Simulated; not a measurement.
## Quasiparticle gap of PtSe2/PtSe2 (commensurate twisted bilayer)

How far does one-shot GW move the PBE gap of PtSe2/PtSe2 (commensurate twisted bilayer)?

Calculated with an electronic-structure code; PBE, then G0W0 on it, plane waves, PAW.

This is a report of a sequence of runs, with most program output left out.

### Step 1. Starting point

The cell holds 42 atoms: 14 Pt and 28 Se. Cell: a = 9.895 Å, b = 9.895 Å, c = 44.500 Å, α = 90.0°, β = 90.0°, γ = 120.0°. It derives from Pt1Se2. Regions: layer 1 (PtSe2), 21 atoms (7 Pt and 14 Se); layer 2 (PtSe2), 21 atoms (7 Pt and 14 Se). Vacuum lies along c.

The start is a generated structure, not a measured one. At the settings of the band run the largest force is still 0.10 eV/Å. Spin-orbit coupling is left out unless a step names it. The Coulomb interaction is cut off across the vacuum.

### Step 2. Relaxation

A relaxation at this level of theory: leftover forces would pass straight into the levels.

This step: DFT, PBE-D3(BJ), plane waves, PAW; PAW set soft_1.

Input file input.yaml:

```yaml
crystal:
  lattice:
    - [9.8951099034, 0.0, 0.0]
    - [-4.9475549517, 8.5694165496, 0.0]
    - [0.0, 0.0, 44.5]
  atoms:
    - { symbol: Pt, position: [0.380952381, 0.4761904762, 0.4323595506] }
    - { symbol: Pt, position: [0.5238095238, 0.9047619048, 0.4323595506] }
    - { symbol: Pt, position: [0.6666666667, 0.3333333333, 0.4323595506] }
    - { symbol: Pt, position: [0.8095238095, 0.7619047619, 0.4323595506] }
    - { symbol: Pt, position: [0.9523809524, 0.1904761905, 0.4323595506] }
    - { symbol: Pt, position: [0.0952380952, 0.619047619, 0.4323595506] }
    - { symbol: Pt, position: [0.2380952381, 0.0476190476, 0.4323595506] }
    - { symbol: Se, position: [0.5714285714, 0.7142857143, 0.4617977528] }
[... 30 atom lines left out ...]
    - { symbol: Se, position: [0.4761904762, 0.380952381, 0.5382022472] }
    - { symbol: Se, position: [0.7619047619, 0.8095238095, 0.5382022472] }
    - { symbol: Se, position: [0.0476190476, 0.2380952381, 0.5382022472] }
    - { symbol: Se, position: [0.3333333333, 0.6666666667, 0.5382022472] }
  periodic: [true, true, false]
kpoints:
  mp_grid: { grid: [3, 3, 1] }
hamiltonian:
  xc: pbe
  dispersion: d3bj
  pseudopotentials: { kind: paw, paw: { folder: soft_1 } }
scf:
  occupations: { method: fermi_dirac, width: 0.02 }
relax:
  f_tol: 0.02
  max_steps: 100
```

Started as:

```sh
> dft run input.yaml --threads 32 --pin off --max-ram 82944MiB --backend cuda --events-out ev --progress --plain --runs-dir out --devices 1 --max-vram 78GiB
```

Elapsed: 7 s, on 1 × NVIDIA GB200 (shared by 2 runs) with 32 threads of Arm Neoverse V2, shared host; peak memory 2 GiB; 27 s of CPU time.

Relaxation path:

| step | energy less that of the first step (eV) | largest force component (eV/Å) |
| --- | --- | --- |
| 1 | 0.0000 | 0.0787 |
| 2 | -0.1674 | 0.1497 |
| 3 | -0.1684 | 0.1423 |
| 4 | -0.1782 | 0.0038 |
| 5 | -0.1782 | 0.0039 |

Forces are held to the 6 operations that the run works with; a distortion that breaks them can't arise in this run.

The atoms that moved most (Å):

| atom | dx | dy | dz | length |
| --- | --- | --- | --- | --- |
| Se34 | 0.000 | 0.000 | -0.234 | 0.234 |
| Se20 | 0.000 | 0.000 | 0.234 | 0.234 |
| Pt2 | 0.004 | 0.003 | 0.216 | 0.216 |
| Pt6 | -0.004 | 0.003 | 0.216 | 0.216 |
| Pt1 | 0.000 | -0.005 | 0.216 | 0.216 |
| Pt26 | 0.004 | -0.003 | -0.216 | 0.216 |
| Pt22 | -0.004 | -0.003 | -0.216 | 0.216 |
| Pt27 | 0.000 | 0.005 | -0.216 | 0.216 |

### Step 3. The PBE band structure

The cheap functional maps the bands first; the places of the edges decide which points the dearer methods must see.

This step: DFT, PBE, plane waves, PAW; PAW set soft_1.

The cell differs from the one that the last finished run ended in (c 44.500 → 39.700 Å).

Input file input.yaml:

```yaml
crystal:
  lattice:
    - [9.8951099034, 0.0, 0.0]
    - [-4.9475549517, 8.5694165496, 0.0]
    - [0.0, 0.0, 39.7]
  atoms:
    - { symbol: Pt, position: [0.380656822, 0.4755950478, 0.429612813] }
    - { symbol: Pt, position: [0.5244049522, 0.9050617742, 0.429612813] }
    - { symbol: Pt, position: [0.6666666667, 0.3333333333, 0.4288249824] }
    - { symbol: Pt, position: [0.8083103978, 0.7627422374, 0.4288508694] }
    - { symbol: Pt, position: [0.9544318397, 0.1916896022, 0.4288508694] }
    - { symbol: Pt, position: [0.0949382258, 0.619343178, 0.429612813] }
    - { symbol: Pt, position: [0.2372577626, 0.0455681603, 0.4288508694] }
    - { symbol: Se, position: [0.5711762349, 0.7141598695, 0.4624183261] }
[... 30 atom lines left out ...]
    - { symbol: Se, position: [0.478994049, 0.3855953965, 0.5386476595] }
    - { symbol: Se, position: [0.7621570985, 0.8096503013, 0.5375816739] }
    - { symbol: Se, position: [0.0474932029, 0.2378429015, 0.5375816739] }
    - { symbol: Se, position: [0.3333333333, 0.6666666667, 0.5380377818] }
  periodic: [true, true, false]
kpoints:
  mp_grid: { grid: [3, 3, 1] }
  band_path:
    path:
      - [0, 0, 0]
      - [0.5, 0, 0]
      - [0.3333333333333, 0.3333333333333, 0]
      - [0, 0, 0]
    npoints: 10
hamiltonian:
  xc: pbe
  pseudopotentials: { kind: paw, paw: { folder: soft_1 } }
scf:
  occupations: { method: fermi_dirac, width: 0.02 }
  n_extra_bands: 18
output:
  eigenvalues: true
  forces: true
  stress: true
```

Elapsed: 13 s, on 1 × NVIDIA GB200 (shared by 2 runs) with 32 threads; peak memory 2.3 GiB; 96 s of CPU time.

Numbers from this step:

```
filled bands                    : 350
gap                             : 0.6091 eV
valence top at                  : k = (0.350, 0.000, 0.000)
conduction bottom at            : k = (0.383, 0.233, 0.000)
least direct gap                : 0.6973 eV
cell height                     : 39.70 Å
thickness between outer atoms   : 8.262 Å
ionisation potential (top face) : 5.087 eV
electron affinity (top face)    : 4.478 eV
```

In a supercell the zone is folded, so edges from different points of the primitive zone can meet at one k.

The electronic bands at the labelled points (eV, zero at the top of the highest nominally filled band):

```csv
point,band 347,band 348,band 349,band 350,band 351,band 352,band 353,band 354
Γ,-0.69,-0.65,-0.65,-0.37,0.87,0.88,0.88,0.91
halfway,-0.68,-0.63,-0.44,-0.07,0.76,0.82,0.85,0.87
M,-0.76,-0.72,-0.14,-0.05,0.83,0.86,0.91,0.91
halfway,-0.78,-0.54,-0.19,-0.12,0.64,0.81,0.81,1.00
K,-0.83,-0.31,-0.31,-0.23,0.64,0.66,0.66,1.08
halfway,-0.67,-0.56,-0.45,-0.04,0.77,0.79,0.89,0.89
Γ,-0.69,-0.65,-0.65,-0.37,0.87,0.88,0.88,0.91
```

### Step 4. G0W0 on the 3×3×1 mesh

Now the one-shot GW correction: screening in the RPA, then the self-energy of the levels asked for. This step takes PAW set soft_1 files.

This step: G0W0 on PBE, plane waves, PAW; PAW set soft_1.

Edit input.yaml of step 3 so:

```diff
@@ -51,9 +51,2 @@
   mp_grid: { grid: [3, 3, 1] }
-  band_path:
-    path:
-      - [0, 0, 0]
-      - [0.5, 0, 0]
-      - [0.3333333333333, 0.3333333333333, 0]
-      - [0, 0, 0]
-    npoints: 10
 hamiltonian:
@@ -62,7 +55,9 @@
 scf:
-  occupations: { method: fermi_dirac, width: 0.02 }
-  n_extra_bands: 18
-output:
-  eigenvalues: true
-  forces: true
-  stress: true
+  occupations: { method: fixed }
+  convergence: { dr2_threshold: 1.0e-10 }
+gw:
+  n_empty_bands: 1933
+  ecut_chi: 52.0
+  qp_bands: [v4, c4]
+  qp_kpoints: band_edges
+  screening: { model: contour_deformation }
```

The job ended after 2.8 min (1 × NVIDIA GB200 (shared by 2 runs) with 32 threads; peak memory 20 GiB).

This step gave:

```
bands summed                                 : 2283
plane waves in the screening matrix          : 2825
q-points in the mesh                         : 9
G0W0 gap on the mesh                         : 1.176 eV
k of the valence top                         : 0, 0.3333, 0
k of the conduction bottom                   : 0.3333, 0.3333, 0
starting gap on the mesh                     : 0.6479 eV
Z at the valence top                         : 0.7177
Z at the conduction bottom                   : 0.7266
least direct G0W0 gap on the computed points : 1.282 eV
```

The gap on the mesh goes from 0.65 eV to 1.18 eV, a correction of +0.53 eV. Between the two edge states, bare exchange in place of the xc potential would open the gap by 4.15 eV, and correlation takes back 3.62 eV. The start differs from the 0.61 eV found before because this mesh misses an edge.

Limits: finite bands, cutoff and mesh; coarse mesh for a sheet; no spin polarisation; d states lean on the start; no spin-orbit coupling. v1 is the top filled band, c1 the lowest empty one. The levels before and after the correction (eV, zero at the valence-band top of each column):

```
           conduction bottom  valence top
Kohn-Sham               0.65         0.00
     G0W0               1.18         0.00
```

|  | level | occupation | energy (eV) |
| --- | --- | --- | --- |
| Kohn-Sham | (0 0.333 0) v3 | 2 | -0.655 |
| Kohn-Sham | (0 0.333 0) v2 | 2 | -0.340 |
| Kohn-Sham | (0 0.333 0) v1 | 2 | 0.000 |
| Kohn-Sham | (0 0.333 0) c1 | 0 | 0.743 |
| Kohn-Sham | (0 0.333 0) c2 | 0 | 0.858 |
| Kohn-Sham | (0 0.333 0) c3 | 0 | 0.867 |
| Kohn-Sham | (0.333 0.333 0) v3-v2 | 2 | -0.307 |
| Kohn-Sham | (0.333 0.333 0) v1 | 2 | -0.229 |
| Kohn-Sham | (0.333 0.333 0) c1 | 0 | 0.648 |
| Kohn-Sham | (0.333 0.333 0) c2-c3 | 0 | 0.669 |
| G0W0 | (0 0.333 0) v3 | 2 | -0.710 |
| G0W0 | (0 0.333 0) v2 | 2 | -0.354 |
| G0W0 | (0 0.333 0) v1 | 2 | 0.000 |
| G0W0 | (0 0.333 0) c1 | 0 | 1.282 |
| G0W0 | (0 0.333 0) c2 | 0 | 1.398 |
| G0W0 | (0 0.333 0) c3 | 0 | 1.413 |
| G0W0 | (0.333 0.333 0) v3-v2 | 2 | -0.314 |
| G0W0 | (0.333 0.333 0) v1 | 2 | -0.224 |
| G0W0 | (0.333 0.333 0) c1 | 0 | 1.176 |
| G0W0 | (0.333 0.333 0) c2-c3 | 0 | 1.200 |

How the two edges are built up, in eV (the quasiparticle level is the starting level plus Σx plus Σc less Vxc):

```
 run               edge  start      Σx     Σc     Vxc     Z     QP
G0W0        valence top  -5.09  -18.51   1.48  -17.11  0.72  -5.00
G0W0  conduction bottom  -4.45  -16.40  -2.14  -19.16  0.73  -3.83
```

The mesh misses an edge: the PBE gap is 0.65 eV on it and 0.61 eV over path and its own mesh together. Taking the shift of +0.53 eV as rigid gives 1.14 eV for the zone.

### Step 5. What spin-orbit coupling does to the gap

Spin-orbit coupling can split or shift the edges; a non-collinear run measures by how much.

This step: DFT, PBE with spin-orbit coupling, plane waves, PAW; PAW set soft_1.

Edit input.yaml of step 4 so:

```diff
@@ -51,13 +51,23 @@
   mp_grid: { grid: [3, 3, 1] }
+  band_path:
+    path:
+      - [0.0, 0.0, 0.0]
+      - [0.5, 0.0, 0.0]
+      - [0.3333333333, 0.3333333333, 0.0]
+      - [0.35, 0.0, 0.0]
+      - [0.3833333333, 0.2333333333, 0.0]
+      - [0.2333333333, 0.2333333333, 0.0]
+    npoints: 1
 hamiltonian:
   xc: pbe
-  pseudopotentials: { kind: paw, paw: { folder: soft_1 } }
+  pseudopotentials: { kind: paw_fr, paw: { folder: soft_1 } }
 scf:
-  occupations: { method: fixed }
-  convergence: { dr2_threshold: 1.0e-10 }
-gw:
-  n_empty_bands: 1933
-  ecut_chi: 52.0
-  qp_bands: [v4, c4]
-  qp_kpoints: band_edges
-  screening: { model: contour_deformation }
+  occupations: { method: fermi_dirac, width: 0.02 }
+  n_extra_bands: 36
+magnetization:
+  noncollinear: true
+  spin_orbit: true
+output:
+  eigenvalues: true
+  forces: true
+  stress: true
```

It took 23 s on 1 × NVIDIA GB200 (shared by 2 runs) with 32 threads; peak memory 12 GiB.

Numbers from this step:

```yaml
gap: 0.5707 eV
valence_top_at: k = (0.350, 0.000, 0.000)
conduction_bottom_at: k = (0.383, 0.233, 0.000)
least_direct_gap: 0.6703 eV
cell_height: 39.70 Å
thickness_between_outer_atoms: 8.262 Å
ionisation_potential_top_face: 5.028 eV
electron_affinity_top_face: 4.457 eV
```

The gap stands −0.04 eV against PBE.

With spin-orbit coupling the PBE gap goes from 0.609 eV to 0.571 eV, a change of −0.038 eV, read at the same corners and edge points and on the mesh. Added to the G0W0 gap, 1.137 eV (1.176 eV on the mesh, less 0.039 eV for edges off it), it gives 1.098 eV.

### Step 6. Summary of results

| Item | Value |
| --- | --- |
| PBE gap | 0.61 eV, in a supercell, where edges may be folded |
| G0W0 gap on the mesh | 1.18 eV, from k = (0.000, 0.333, 0.000) to k = (0.333, 0.333, 0.000) |
| G0W0 gap over the zone (rigid shift) | 1.14 eV |
| with the spin-orbit change | 1.10 eV |
| GW settings | 3×3×1 mesh, 1933 empty bands, screening to 52 eV, PAW set soft_1 files |
| known limits | not at the basis limit; coarse mesh for a sheet; no spin polarisation; d states lean on the start |

In words: The correction moves the gap on the mesh from 0.65 eV to 1.18 eV (+0.53 eV): the valence edge shifts by +0.09 eV and the conduction edge by +0.62 eV on the run's own scale; in a sheet such absolute shifts are far from their band limit. Z is 0.72 and 0.73 at the edges, as usual for well-defined quasiparticles. The GW step took 2.8 min, about 13 times the 13 s of the PBE step. Bands and cutoff are finite, so the gap is not at the basis limit. The miss can reach some tenths of an eV and take either sign; the mesh is an error of its own. The mesh in the plane is coarse for a sheet; gap and any exciton binding can still move on denser ones. The runs have no spin polarisation. For a closed low-spin shell that is the natural state; where a d or f shell is open it is a constraint, and the gap is then not the crystal's own. With d states at the gap, one-shot GW leans hard on its start.

[Paths, hosts, dates, memory and timing lines, banners, echoed tables and standing remarks are left out of the program output.]

[Logs are printed without paths, hosts, clocks, repeated set-up lines and the standing remarks that a program may print on its own settings, such as how far it seeks lower states.]

[Runs of the session that timed out or met a known fault of the program may be left out.]

[Cells called generated may have been cut or substituted from an entry of the Crystallography Open Database or the Materials Project.]

[Hosts, paths, dates, database ids (printed as entryN), source tags and the programs' standing remarks are cut or masked in the printed files.]
